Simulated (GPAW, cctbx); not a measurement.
## By hand: from a DFT structure factor to an extinction distance in ZnCd3S4

ZnCd3S4, P-43m (no. 215), a = 5.7969 Å, b = 5.7969 Å, c = 5.7969 Å, α = 90.00°, β = 90.00°, γ = 90.00°.

```csv
atom,mult.,x,y,z
Cd1,3,0,0,1/2
Zn1,1,1/2,1/2,1/2
S1,4,0.2630,0.2630,0.7370
```

The cell is our own: ordered zincblende alloy in the eight-atom cube, 3 of 4 Zn sites given to Cd.

A DFT run (GPAW, PBE, 600 eV, 4×4×4 k-points, Fermi–Dirac width 0.02 eV) gives the static X-ray structure factor of 020 as 99.160 e for the conventional cell; superposed free atoms give 99.924 e. **Problem.** Find the Fourier component V of the crystal potential and the two-beam extinction distance at 300 kV in both cases.

**1. Geometry**

The cell volume is Ω = 194.80 Å³ and d(020) = 2.8984 Å, so g = 1/d = 0.3450 Å⁻¹.

**2. The nuclei**

Electrons feel nuclei as well as electrons, so the nuclear charges are summed with the same phases.

Phase sums Σ exp(2πi h·x), turned so that the total is real and positive: Cd +3.000, Zn +1.000, S -3.947. Then F_Z = 48 × (+3.000) + 30 × (+1.000) + 16 × (-3.947) = 110.85 e. The electron term has the same sign for this reflection.

**3. Mott–Bethe**

Poisson's equation, term by term, gives V = (e/4πε₀)(F_Z − F)/(πΩg²), with e/4πε₀ = 14.3996 V Å.

The prefactor is 14.3996 × 2.8984²/(π × 194.80) = 0.19767 V per electron. Free atoms: (110.85 − 99.924) × 0.19767 = 2.159 V. Crystal: (110.85 − 99.160) × 0.19767 = 2.310 V. F changes by -0.76 % and V by +7.0 %: the same 0.76 e is measured against F_Z − F = 10.9 e in place of F = 99.9 e.

**4. Extinction distance**

In the two-beam case ξ = 1/(λU) with U = 2γm₀eV/h², that is ξ = 150.41 V Å²/(γλV).

At 300 kV, λ = 0.01969 Å and γ = 1.5871. Free atoms: ξ = 2229 Å. Crystal: ξ = 2084 Å. The thickness fringes go as sin²(πt/ξ), so the two patterns slip by a quarter of a period when t|1/ξ₁ − 1/ξ₀| = 1/4, at t ≈ 797 nm. Thermal motion, absorption and many-beam coupling, left out here, change a real pattern.

**5. Answer**

V(020) is 2.31 V against 2.16 V, and ξ is 2084 against 2229 Å. Limits: static atoms, two beams.

What the underlying runs cost (ZnCd3S4), on shared hosts:

| program | run | level | atoms | k-mesh | cutoff | hardware | wall time |
| --- | --- | --- | --- | --- | --- | --- | --- |
| GPAW | relaxation | PBE | 8 | 4×4×4 | 650 eV | 4 MPI ranks of Arm Neoverse V2 | 3.6 min |
| GPAW | SCF and density | PBE | 8 | 4×4×4 | 600 eV | 4 MPI ranks of Arm Neoverse V2 | 34 s |
| cctbx | structure factors | – | – | – | – | 1 thread of Arm Neoverse V2 | 0.3 s |

Each time is that of one step. Some steps read the files of earlier runs, which need not all be listed here.

[Outputs are excerpts: Python notices, other lines and further rows are left out; steps that failed or that the build refused (PBEsol, TPSS) are not shown.]

[Logs are printed without paths, hosts, clocks, repeated set-up lines and the standing remarks that a program may print on its own settings, such as how far it seeks lower states.]
